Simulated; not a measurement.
# W(110) / 4 layers Mo(110) / W(110): conductance against the functional, part 2 of 2

Aim: how far does the functional move the conductance of W(110) / 4 layers Mo(110) / W(110), and what does each rung cost?

unnamed code; plane-wave DFT, LDA, PAW files; ballistic transport by layer matching (Landauer), zero bias (the session's first sound run).

So far, junction conductance per cell (G₀): step 2 (rung 1, LDA) 0.773; step 3 (PBEsol) 0.751; step 4 (PBE) 0.742. Also lead conductance per cell (G₀): step 2 0.911; step 3 0.895; step 4 0.889.

## Step 5: Rung 4

This rung of a ladder sets the functional to rpbe, with a cutoff of 420 eV.

This step: plane-wave DFT, RPBE, PAW files; ballistic transport by layer matching (Landauer), zero bias.

Input file input.yaml:

```yaml
crystal:
  lattice:
    - [1.5824, -2.2378515411, 0.0]
    - [1.5824, 2.2378515411, 0.0]
    - [0.0, 0.0, 26.7040283855]
  atoms:
    - { symbol: W, position: [0.0, 0.0, 0.0419010104] }
    - { symbol: W, position: [0.5, 0.5, 0.1257030311] }
    - { symbol: W, position: [0.0, 0.0, 0.2095050519] }
    - { symbol: W, position: [0.5, 0.5, 0.2933070727] }
    - { symbol: Mo, position: [0.0, 0.0, 0.3764060623] }
    - { symbol: Mo, position: [0.5, 0.5, 0.4588020208] }
    - { symbol: Mo, position: [0.0, 0.0, 0.5411979792] }
    - { symbol: Mo, position: [0.5, 0.5, 0.6235939377] }
    - { symbol: W, position: [0.0, 0.0, 0.7066929273] }
    - { symbol: W, position: [0.5, 0.5, 0.7904949481] }
    - { symbol: W, position: [0.0, 0.0, 0.8742969689] }
    - { symbol: W, position: [0.5, 0.5, 0.9580989896] }
kpoints:
  mp_grid: { grid: [12, 12, 1] }
hamiltonian:
  xc: rpbe
scf:
  occupations: { method: fermi_dirac, width: 0.1 }
output:
  transmission:
    leads: [[0, 1]]
    kmesh: [18, 18]
    e_range: [-0.27, 0.27]
    de: 0.036
```

Run with:

```sh
$ dft run input.yaml --threads 4 --pin off --max-ram 8192MiB --backend cpu --events-out ev --progress --plain --runs-dir out
```

Numbers of over 12 decimals in the logs are rounded to 6 here.

What it wrote:

```text
[...]
Crystal: 12 atoms, lattice volume = 189.127 Å³
Basis set: ecut = 420 eV, 3755 PW (Γ)
Bands: 101, of which v1, the nominal top of the filled ones, is band 84 counted from 1 (83 counted from 0)
Symmetry: 8 space group operations
[...]
k-points: 43 of 144
[...]
--- Transmission ---
  basis      : 63 plane waves across, 48 finite elements along
  points     : 91, standing for a mesh of 18 x 18
[...]
filled         : 39.1 meV under the level at which it is neutral
    channels       : 9.135802e-1 a spin
[...]
slowest decay  : 0.0334 /Å at (0.5000, 0.2222)
  junction   : crystal 0 to crystal 0, 0.70 to 25.16 Å
    transmission   : 7.507904e-1 a spin
[...]
resistance     : 2.1287e-4 Ω µm² beyond half of each lead's own
[key lines of the parts left out:]
SCF converged after 7 iterations
Free energy (F): -103032.546309 eV
Fermi energy:    22.225981 eV
```

It took 52 s on 4 threads of Arm Neoverse V1, shared host; peak memory 1 GiB; 3 min of CPU time.

Numbers from this step:

```yaml
free_energy: -103032.5463 eV
energy_at_zero_smearing: -103032.4535 eV
fermi_energy: 22.23 eV
ballistic_conductance_of_the_lead: 9.66e14 S/m²
estimated_errors_of_the_lead_s_conductance: 0, 20, 3.1 % (band edges, k-mesh, distance from neutral)
lead_conductance_per_cell: 0.8832 G₀
conductance_of_the_junction: 8.02e14 S/m²
junction_conductance_per_cell: 0.7326 G₀
estimated_errors_of_the_junction_s_conductance: 0, 0, 17.6, 0.4, 2.4 % (energy step, band edges, k-mesh, leads' steps, distance from neutral)
area_resistance_that_the_stack_adds_contact_term_taken_off_spin_by_spin: 0.2129 fΩ m²
```

Per spin. Transmission, zone mean against energy, zero at the Fermi level:

```
energy (eV)  transmission, zone mean
     -0.270                    0.618
     -0.234                    0.597
     -0.198                    0.610
     -0.162                    0.645
     -0.126                    0.659
     -0.090                    0.688
     -0.054                    0.709
     -0.018                    0.723
      0.018                    0.751
      0.054                    0.771
      0.090                    0.762
      0.126                    0.752
      0.162                    0.794
      0.198                    0.798
      0.234                    0.788
      0.270                    0.800
```

The conductance of the junction is 8.0e14 S/m², 1.3 % under the 8.1e14 S/m² of the last finished run, within the error estimates, leads' steps apart, of 17 and 18 %.

## Step 6: Rung 5, cutoff 500 eV

This rung of a ladder sets the functional to r2scan, with a cutoff of 500 eV.

This step: plane-wave DFT, r2SCAN, PAW files; ballistic transport by layer matching (Landauer), zero bias.

Edit input.yaml of step 5 so:

```diff
@@ -21,3 +21,3 @@
 hamiltonian:
-  xc: rpbe
+  xc: r2scan
 scf:
```

What it wrote:

```text
[...]
Crystal: 12 atoms, lattice volume = 189.127 Å³
Basis set: ecut = 500 eV, 4709 PW (Γ), exchange–correlation on 80×80×800 points (64 copies of the dense FFT grid, shifted against one another)
Bands: 101, of which v1, the nominal top of the filled ones, is band 84 counted from 1 (83 counted from 0)
Symmetry: 8 space group operations
[...]
k-points: 43 of 144
[...]
--- Transmission ---
  basis      : 69 plane waves across, 48 finite elements along
  points     : 91, standing for a mesh of 18 x 18
[...]
filled         : 42.1 meV under the level at which it is neutral
    channels       : 8.827160e-1 a spin
[...]
slowest decay  : 0.0591 /Å at (-0.2222, 0.1111)
  junction   : crystal 0 to crystal 0, 0.70 to 25.16 Å
    transmission   : 7.018869e-1 a spin
[...]
resistance     : 2.6140e-4 Ω µm² beyond half of each lead's own
[key lines of the parts left out:]
SCF converged after 9 iterations
Free energy (F): -103048.896425 eV
Fermi energy:    22.021313 eV
```

Wall time 76 s (4 threads); peak memory 1.5 GiB.

Numbers from this step:

- free energy: -103048.8964 eV
- energy at zero smearing: -103048.8137 eV
- Fermi energy: 22.02 eV
- step of the lead's potential: 2.1 meV
- ballistic conductance of the lead: 9.37e14 S/m²
- estimated errors of the lead's conductance: 0, 22.8, 1.6 % (band edges, k-mesh, distance from neutral)
- lead conductance per cell: 0.8568 G₀
- conductance of the junction: 7.53e14 S/m²
- junction conductance per cell: 0.6882 G₀
- estimated errors of the junction's conductance: 0, 1.1, 19.1, 1.6, 1.1 % (energy step, band edges, k-mesh, leads' steps, distance from neutral)
- area resistance that the stack adds (contact term taken off, spin by spin): 0.2614 fΩ m²

The conductance of the junction is 7.5e14 S/m², 6.1 % under the 8.0e14 S/m² of the last finished run, within the error estimates, leads' steps apart, of 18 and 19 %.

## Step 7: Cost and result by level

Times are for 4 threads of Arm Neoverse V1, shared host. Results by setting:

| no. | rung | conductance of the junction (S/m²) | area resistance that the stack adds (contact term taken off, spin by spin) (fΩ m²) | time | memory (GiB) |
| --- | --- | --- | --- | --- | --- |
| 1 | lda | 8.46e14 | 0.1780 | 51 s | 1.00 |
| 2 | pbesol | 8.22e14 | 0.1954 | 52 s | 1.0 |
| 3 | pbe | 8.12e14 | 0.2039 | 52 s | 1.0 |
| 4 | rpbe | 8.02e14 | 0.2129 | 52 s | 1.0 |
| 5 | r2scan | 7.53e14 | 0.2614 | 76 s | 1.5 |

The runs together. The transmission, zone mean by energy, zero at the Fermi level:

```csv
energy (eV),lda,pbesol,pbe,rpbe,r2scan
-0.270,0.662,0.634,0.628,0.618,0.587
-0.234,0.670,0.615,0.608,0.597,0.585
-0.198,0.696,0.630,0.620,0.610,0.603
-0.162,0.689,0.658,0.652,0.645,0.615
-0.126,0.699,0.679,0.668,0.659,0.615
-0.090,0.715,0.700,0.695,0.688,0.655
-0.054,0.738,0.713,0.711,0.709,0.677
-0.018,0.761,0.742,0.722,0.723,0.685
0.018,0.797,0.769,0.761,0.751,0.702
0.054,0.803,0.790,0.780,0.771,0.704
0.090,0.802,0.782,0.770,0.762,0.689
0.126,0.840,0.814,0.795,0.752,0.698
0.162,0.835,0.813,0.805,0.794,0.693
0.198,0.836,0.818,0.810,0.798,0.726
0.234,0.846,0.806,0.798,0.788,0.730
0.270,0.871,0.831,0.814,0.800,0.734
```

## Step 8: Summary of results

```yaml
conductance_functional_lda: 0.8462×10¹⁵ S/m²
conductance_functional_pbesol: 0.8219×10¹⁵ S/m²
conductance_functional_pbe: 0.8117×10¹⁵ S/m²
conductance_functional_rpbe: 0.8015×10¹⁵ S/m²
conductance_functional_r2scan: 0.7529×10¹⁵ S/m²
```

Over the ladder the conductance spans 12 %. The choices span 12 % in the conductance and a factor of 1.5 in time; none of them is the reference. Spin-orbit coupling is left out, which matters for W. The program's error estimate for the conductance, leads' steps apart, is near 19 %. Mo(110) is stretched by 0.57 % in plane to fit W(110), at its own atomic volume.

[Logs are printed without paths, hosts, clocks, repeated set-up lines and the standing remarks that a program may print on its own settings, such as how far it seeks lower states.]

[Hosts, paths, dates, database ids (printed as entryN), source tags and the programs' standing remarks are cut or masked in the printed files.]
